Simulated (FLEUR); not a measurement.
# MnS (Rambergite): which magnetic order is lowest

A self-consistent run ends on one state, which hangs on the start. Several orders of MnS (Rambergite) are started in FLEUR and their energies compared.

Main program and level: FLEUR MaX-R8.1; PBEsol with U = 4.9 eV, J = 0.9 eV on Mn d; all-electron FLAPW, Dirac cores, scalar-relativistic bands.

The database entry behind the starting cell differs from later determinations by our own check (about 0.3 % short against later determinations), so it need not match the best structure at ambient conditions.

**1. Starting point**

It takes space group P6_3mc (No. 186, hexagonal). The conventional cell has a = 3.976 Å, b = 3.976 Å, c = 6.432 Å, α = 90.00°, β = 90.00°, γ = 120.00°. Nearest to Mn lie 4 S at 2.41 to 2.48 Å. Nearest to S lie 4 Mn at 2.41 to 2.48 Å. Farther neighbours and most contacts between anions are not listed.

Coordinates:

```xyz
4
Lattice="3.9760 0.0000 0.0000 -1.9880 3.4433 0.0000 0.0000 0.0000 6.4320" Properties=species:S:1:pos:R:3 pbc="T T T"
Mn    0.0000    2.2955    0.0000
Mn    1.9880    1.1478    3.2160
S     0.0000    2.2955    2.4763
S     1.9880    1.1478    5.6923
```

**2. Order 1, typed as ferro ++**

The parallel start is the test of whether parallel moments hold. The U counters the self-interaction that shrinks the moments of a localised shell.

inpgen writes inp.xml from crystal.txt; cutoffs, mixing, functional, smearing and local orbitals are then set in the file. The k list default-1 (kpts.xml, not shown) is a Γ-centred 6×6×6 mesh; where the ranks do not divide the number of points, some are split in two of half the weight.

inp.xml reads:

```
<?xml version="1.0" encoding="UTF-8" standalone="no"?>
<fleurInput fleurInputVersion="0.39">
   <comment>
      MnS
   </comment>
   <calculationSetup>
      <cutoffs Kmax="4.29" Gmax="12.9" GmaxXC="12.9" numbands="0"/>
      <scfLoop itmax="130" minDistance="0.0001" maxIterBroyd="15" imix="Anderson" alpha="0.05" precondParam="0.0" spinf="2.0" sdNocoIR="T"/>
      <coreElectrons ctail="T" frcor="F" kcrel="1" coretail_lmax="0"/>
      <xcFunctional name="PBEs" relativisticCorrections="F"/>
      <magnetism jspins="2"/>
      <soc l_soc="F" theta="0.0" phi="0.0" spav="F"/>
      <expertModes spex="0" secvar="F"/>
      <geometryOptimization l_f="F" forcealpha="1.0" forcemix="BFGS" epsdisp="0.00001" epsforce="0.00001"/>
      <ldaU l_linMix="F" mixParam="0.05" spinf="1.0"/>
   </calculationSetup>
   <cell>
      <bzIntegration valenceElectrons="42.0" mode="hist" fermiSmearingEnergy="0.00183747">
         <kPointListSelection listName="default-1"/>
         <xi:include xmlns:xi="http://www.w3.org/2001/XInclude" href="kpts.xml"> </xi:include>
      </bzIntegration>
      <xi:include xmlns:xi="http://www.w3.org/2001/XInclude" href="sym.xml"> </xi:include>
      <bulkLattice scale="1.0">
         <bravaisMatrix>
            <row-1>    7.5135510713529081     0.0000000000188973     0.0000000000000000</row-1>
            <row-2>   -3.7567755356859025     6.5069261004216132     0.0000000000000000</row-2>
            <row-3>    0.0000000000000000     0.0000000000000000    12.1547184334272007</row-3>
         </bravaisMatrix>
      </bulkLattice>
   </cell>
   <atomSpecies>
      <species name="Manganese 4.500" element="Mn" atomicNumber="25">
         <mtSphere radius="2.69" gridPoints="889" logIncrement="0.014"/>
         <atomicCutoffs lmax="10" lnonsphr="8"/>
         <electronConfig flipSpins="F">
            <coreConfig>(1s1/2) (2s1/2) (2p1/2) (2p3/2)</coreConfig>
            <valenceConfig>(3s1/2) (3p1/2) (3p3/2) (4s1/2) (3d3/2) (3d5/2)</valenceConfig>
            <stateOccupation state="(3d3/2)" spinUp="1.75" spinDown="0.25"/>
            <stateOccupation state="(3d5/2)" spinUp="3.0" spinDown="0.0"/>
         </electronConfig>
         <energyParameters s="4" p="4" d="3" f="4"/>
         <ldaU l="2" U="4.9" J="0.9" l_amf="F"/>
         <lo type="SCLO" l="0" n="3" eDeriv="0"/>
         <lo type="SCLO" l="1" n="3" eDeriv="0"/>
      </species>
      <species name="Sulfur (S)" element="S" atomicNumber="16">
         <mtSphere radius="1.75" gridPoints="579" logIncrement="0.02"/>
         <atomicCutoffs lmax="6" lnonsphr="4"/>
         <electronConfig flipSpins="F">
            <coreConfig>(1s1/2) (2s1/2) (2p1/2) (2p3/2)</coreConfig>
            <valenceConfig>(3s1/2) (3p1/2) (3p3/2)</valenceConfig>
            <stateOccupation state="(3p1/2)" spinUp="0.666667" spinDown="0.666667"/>
            <stateOccupation state="(3p3/2)" spinUp="1.333333" spinDown="1.333333"/>
         </electronConfig>
         <energyParameters s="3" p="3" d="3" f="4"/>
      </species>
   </atomSpecies>
   <atomGroups>
      <atomGroup species="Manganese 4.500">
         <relPos label="                   1">1.000/3.000 -1.000/3.000 .0000000000</relPos>
         <relPos label="                   2">-1.000/3.000 1.000/3.000 1.000/2.000</relPos>
         <force calculate="T" relaxXYZ="TTT"/>
      </atomGroup>
      <atomGroup species="Sulfur (S)">
         <relPos label="                   3">1.000/3.000 -1.000/3.000 .3850000000</relPos>
         <relPos label="                   4">-1.000/3.000 1.000/3.000 -.1150000000</relPos>
         <force calculate="T" relaxXYZ="TTT"/>
      </atomGroup>
   </atomGroups>
   <output dos="F" band="F" slice="F">
      <bandDOS minEnergy="-.5*Htr" maxEnergy="0.5*Htr" sigma="0.015" storeEVData="T"/>
      <plotting iplot="0" polar="F">
         <plot TwoD="T" vec1="  1.0  0.0  0.0" vec2="  0.0  1.0  0.0" vec3="  0.0  0.0  1.0" zero="  0.0  0.0  0.0" file="plot"/>
      </plotting>
      <moessbauerParams electricFieldGradient="F" isomerShift="T" coreHyperfine="T" valenceHyperfine="T"/>
   </output>
</fleurInput>
```

crystal.txt reads:

```
MnS
&input film=F cartesian=F /
3.97599999997  0.00000000001  0.00000000000
-1.98799999999  3.44331700542  0.00000000000
0.00000000000  0.00000000000  6.43200000000
1.8897261246
1.0 1.0 1.0

4
25 0.33333333333  0.66666666667  0.00000000000 : 4.500
25 0.66666666667  0.33333333333  0.50000000000 : 4.500
16 0.33333333333  0.66666666667  0.38500000000
16 0.66666666667  0.33333333333  0.88500000000

&kpt div1=6 div2=6 div3=6 gamma=T /
```

Command:

```bash
OMP_NUM_THREADS=1 inpgen -f crystal.txt > inpgen.log  # inp.xml is then edited as shown
OMP_NUM_THREADS=1 mpirun -n 8 fleur_MPI > fleur.log
```

Output:

```text
Welcome to FLEUR        (www.flapw.de)
      MaX-Release 8.1          (www.max-centre.eu)

 ========== k-point set info ==========
 Selected k-point list: default-1
 k-point list type: mesh
 0 x 0 x 0
 Number of k points: 32

 ------------Calculation Setup---------------------------
 Number of MPI-tasks      :            8
 Number of PE/node        :            8
 Number of OMP-threads    :            1
 k-points in parallel     :            8
 pe's per k-point         :            1
 No of k-point loops      :            4
 Eigenvalue solver        :       lapack
 Number of basis functions:          832
 Approximate size of matrices (H+S) per k-point:         0.021 GB
 --------------------------------------------------------
 no density matrix found ... skipping LDA+U
 [... lines of the core solver left out ...]
 Reset of history
 Iteration:     1   Distance:       8.73251805 me/bohr^3
 [... lines of the core solver left out ...]
 Iteration:     2   Distance:       8.33766145 me/bohr^3
 [... lines of the core solver left out ...]
 Iteration:     3   Distance:       7.68328623 me/bohr^3
 [... lines of the core solver left out ...]
 Iteration:     4   Distance:       3.98107835 me/bohr^3
 [... lines of the core solver left out ...]
 Iteration:     5   Distance:       1.88770397 me/bohr^3
 [... lines of the core solver left out ...]
 Iteration:     6   Distance:       1.55238710 me/bohr^3
 [... lines of the core solver left out ...]
 Iteration:     7   Distance:       0.33694790 me/bohr^3
 [... lines of the core solver left out ...]
[... rest left out ...]

--- out.xml (last complete iteration) ---
<iteration numberForCurrentRun="   18" overallNumber="   18">
         <energyParameters units="Htr">
            <atomicEP atomType="1" spin="1" branch="4s" branchLowest="-2.82" branchHighest="1.01" value="0.0554011424"/>
            <atomicEP atomType="1" spin="1" branch="4p" branchLowest="-1.67" branchHighest="1.47" value="0.1949352851"/>
            <atomicEP atomType="1" spin="1" branch="3d" branchLowest="-9.99" branchHighest="0.13" value="0.0611504685"/>
            <atomicEP atomType="1" spin="1" branch="4f" branchLowest="-9.99" branchHighest="2.48" value="0.5121305264"/>
            <loAtomicEP atomType="1" spin="1" branch="3s" branchLowest="-26.92" branchHighest="-2.82" value="-2.8237007455"/>
            <loAtomicEP atomType="1" spin="1" branch="3p" branchLowest="-22.74" branchHighest="-1.67" value="-1.6801604370"/>
            <atomicEP atomType="2" spin="1" branch="3s" branchLowest="-7.35" branchHighest="1.29" value="-0.4495814442"/>
            <atomicEP atomType="2" spin="1" branch="3p" branchLowest="-5.33" branchHighest="1.88" value="-0.2153138520"/>
            <atomicEP atomType="2" spin="1" branch="3d" branchLowest="-9.99" branchHighest="2.38" value="-0.0064309438"/>
            <atomicEP atomType="2" spin="1" branch="4f" branchLowest="-9.99" branchHighest="5.74" value="0.1584206327"/>
            <atomicEP atomType="1" spin="2" branch="4s" branchLowest="-2.64" branchHighest="1.14" value="0.1056210175"/>
            <atomicEP atomType="1" spin="2" branch="4p" branchLowest="-1.50" branchHighest="1.60" value="0.2335328053"/>
            <atomicEP atomType="1" spin="2" branch="3d" branchLowest="-9.99" branchHighest="0.31" value="0.2083664724"/>
            <atomicEP atomType="1" spin="2" branch="4f" branchLowest="-9.99" branchHighest="2.61" value="0.5409342299"/>
            <loAtomicEP atomType="1" spin="2" branch="3s" branchLowest="-26.84" branchHighest="-2.64" value="-2.6446582615"/>
            <loAtomicEP atomType="1" spin="2" branch="3p" branchLowest="-22.68" branchHighest="-1.50" value="-1.5040467567"/>
            <atomicEP atomType="2" spin="2" branch="3s" branchLowest="-7.35" branchHighest="1.30" value="-0.4472776577"/>
            <atomicEP atomType="2" spin="2" branch="3p" branchLowest="-5.33" branchHighest="1.89" value="-0.2131177304"/>
            <atomicEP atomType="2" spin="2" branch="3d" branchLowest="-9.99" branchHighest="2.38" value="-0.0042891232"/>
            <atomicEP atomType="2" spin="2" branch="4f" branchLowest="-9.99" branchHighest="5.74" value="0.1605574770"/>
         </energyParameters>
         <bandgap value="1.3350309339" units="eV"/>
         <sumValenceSingleParticleEnergies value="-30.5390817413" units="Htr"/>
         <FermiEnergy value="0.1725230640" units="Htr"/>
         <valenceDensity>
            <mtCharges spin="1">
               <mtCharge atomType="1" total="9.4659026" s="1.2570850" p="3.3052915" d="4.8607354" f="0.0306038"/>
               <mtCharge atomType="2" total="1.5428313" s="0.5470958" p="0.9804406" d="0.0140356" f="0.0010536"/>
            </mtCharges>
            <mtCharges spin="2">
               <mtCharge atomType="1" total="4.7428878" s="1.1890818" p="3.2140440" d="0.2981612" f="0.0294213"/>
               <mtCharge atomType="2" total="1.5067854" s="0.5420267" p="0.9624419" d="0.0021883" f="0.0000868"/>
            </mtCharges>
            <spinDependentCharge spin="1" total="26.0000000" interstitial="3.9825322" mtSpheres="22.0174678"/>
            <spinDependentCharge spin="2" total="16.0000000" interstitial="3.5006536" mtSpheres="12.4993464"/>
            <totalCharge value="42.0000000000"/>
         </valenceDensity>
         <allElectronCharges>
            <spinDependentCharge spin="1" total="46.0000165" interstitial="3.9839460" mtSpheres="42.0160706"/>
            <spinDependentCharge spin="2" total="35.9999834" interstitial="3.5020651" mtSpheres="32.4979183"/>
            <totalCharge value="81.9999999843"/>
         </allElectronCharges>
         <magneticMomentsInMTSpheres units="muBohr">
            <globalMagMoment atomType="1" vec="0.00000   0.00000   4.72303"/>
            <localMagMoment atomType="1" vec="0.00000   0.00000   4.72303"/>
            <globalMagMoment atomType="2" vec="0.00000   0.00000   0.03604"/>
            <localMagMoment atomType="2" vec="0.00000   0.00000   0.03604"/>
         </magneticMomentsInMTSpheres>
         <moessbauerParams unitsHFF="kG" unitsIS="e/bohr^3" unitsEFG="Htr/bohr^2">
            <coreHyperfineField atomType="1" hffTotal="-964.02125" isTotal="13018.82179">
               <shell n="1" l="0" hff="-15.31039" isomerShift="11911.53775"/>
               <shell n="2" l="0" hff="-951.07677" isomerShift="1101.77366"/>
               <shell n="2" l="1" hff="2.36591" isomerShift="5.51038"/>
            </coreHyperfineField>
            <coreHyperfineField atomType="2" hffTotal="-1.73183" isTotal="2922.36270">
               <shell n="1" l="0" hff="-1.36740" isomerShift="2715.09023"/>
               <shell n="2" l="0" hff="-0.35914" isomerShift="206.91302"/>
               <shell n="2" l="1" hff="-0.00530" isomerShift="0.35945"/>
            </coreHyperfineField>
            <isomerShift atomType="1" nucleusRadius="0.0000898" averageDensity="13180.88529"/>
            <isomerShift atomType="2" nucleusRadius="0.0000750" averageDensity="2940.61603"/>
         </moessbauerParams>
         <totalEnergy value="    -3112.2148205312" units="Htr">
            <sumOfEigenvalues value="    -1797.5944508069">
               <coreElectrons value="-1767.0553690656"/>
               <valenceElectrons value="-30.5390817413"/>
            </sumOfEigenvalues>
            <densityCoulombPotentialIntegral value="-4742.1712493128"/>
            <densityEffectivePotentialIntegral value="-4941.7030477809"/>
            <chargeDenXCDenIntegral value="-152.5286865654"/>
            <FockExchangeEnergyValence value="0.0000000000"/>
            <FockExchangeEnergyCore value="0.0000000000"/>
            <atomTypeDependentContributions atomType="1">
               <electronNucleiInteractionDifferentMTs value="2763.8829378993"/>
               <MadelungTerm value="-12.0543304244"/>
            </atomTypeDependentContributions>
            <atomTypeDependentContributions atomType="2">
               <electronNucleiInteractionDifferentMTs value="932.1340239776"/>
               <MadelungTerm value="-25.3357825801"/>
            </atomTypeDependentContributions>
            <dftUCorrection value="-0.6979685979"/>
            <tkbTimesEntropy value="0.0000000000"/>
            <freeEnergy value="-3112.2148205312"/>
            <extrapolationTo0K value="-3112.2148205312"/>
         </totalEnergy>
         <ldaUDensityMatrix>
            <densityMatrixFor spin="1" atomType="1" uIndex="1" l="2" U="4.90000000" J="0.90000000">
               (+0.97358,+0.00000) (+0.00000,+0.00000) (+0.00000,+0.00000) (+0.00000,-0.00577) (+0.00000,+0.00000)
               (+0.00000,+0.00000) (+0.96776,+0.00000) (+0.00000,+0.00000) (+0.00000,+0.00000) (+0.00000,+0.00577)
               (+0.00000,+0.00000) (+0.00000,+0.00000) (+0.97805,+0.00000) (+0.00000,+0.00000) (+0.00000,+0.00000)
               (+0.00000,+0.00577) (+0.00000,+0.00000) (+0.00000,+0.00000) (+0.96776,+0.00000) (+0.00000,+0.00000)
               (+0.00000,+0.00000) (+0.00000,-0.00577) (+0.00000,+0.00000) (+0.00000,+0.00000) (+0.97358,+0.00000)
            </densityMatrixFor>
            <densityMatrixFor spin="2" atomType="1" uIndex="1" l="2" U="4.90000000" J="0.90000000">
               (+0.06789,+0.00000) (+0.00000,+0.00000) (+0.00000,+0.00000) (+0.00020,-0.02704) (+0.00000,+0.00000)
               (+0.00000,+0.00000) (+0.04001,+0.00000) (+0.00000,+0.00000) (+0.00000,+0.00000) (+0.00020,+0.02704)
               (+0.00000,+0.00000) (+0.00000,+0.00000) (+0.08236,+0.00000) (+0.00000,+0.00000) (+0.00000,+0.00000)
               (+0.00020,+0.02704) (+0.00000,+0.00000) (+0.00000,+0.00000) (+0.04001,+0.00000) (+0.00000,+0.00000)
               (+0.00000,+0.00000) (+0.00020,-0.02704) (+0.00000,+0.00000) (+0.00000,+0.00000) (+0.06789,+0.00000)
            </densityMatrixFor>
         </ldaUDensityMatrix>
         <ldaUDensityMatrixConvergence>
            <distance spin="1" distance="0.000000"/>
            <distance spin="2" distance="0.000001"/>
         </ldaUDensityMatrixConvergence>
         <densityConvergence units="me/bohr^3">
            <chargeDensity spin="1" distance="0.0000360855"/>
            <chargeDensity spin="2" distance="0.0000299849"/>
            <overallChargeDensity distance="0.0000465995"/>
            <spinDensity distance="0.0000472335"/>
         </densityConvergence>
      </iteration>
```

Wall time 90 s (8 MPI ranks of Arm Neoverse V2, shared host); peak memory 0.72 GiB; 12 min of CPU time.

Spin moment in the muffin-tin sphere by atom:

```csv
atom,spin moment in the muffin-tin sphere (μB)
Mn1,4.72
Mn2,4.72
S3,0.04
S4,0.04
```

Numbers from this step:

- free energy: -84687.6796 eV
- program's band gap on this mesh (in a metal only a level spacing): 1.335 eV
- magnetization: 10 μB
- final state: ferromagnetic

After 18 cycles the largest moment stands at 4.72 μB.

[end of part 1 of 3]

[Logs and program files are shortened in this print: banners, set-up blocks, solver, clock and traceback lines can be left out without a mark of their own.]

[Logs are printed without paths, hosts, clocks, repeated set-up lines and the standing remarks that a program may print on its own settings, such as how far it seeks lower states.]

[Hosts, paths, dates, database ids (printed as entryN), source tags and the programs' standing remarks are cut or masked in the printed files.]

[Where a cell is said to come from a database of computed structures, the database is the Materials Project.]
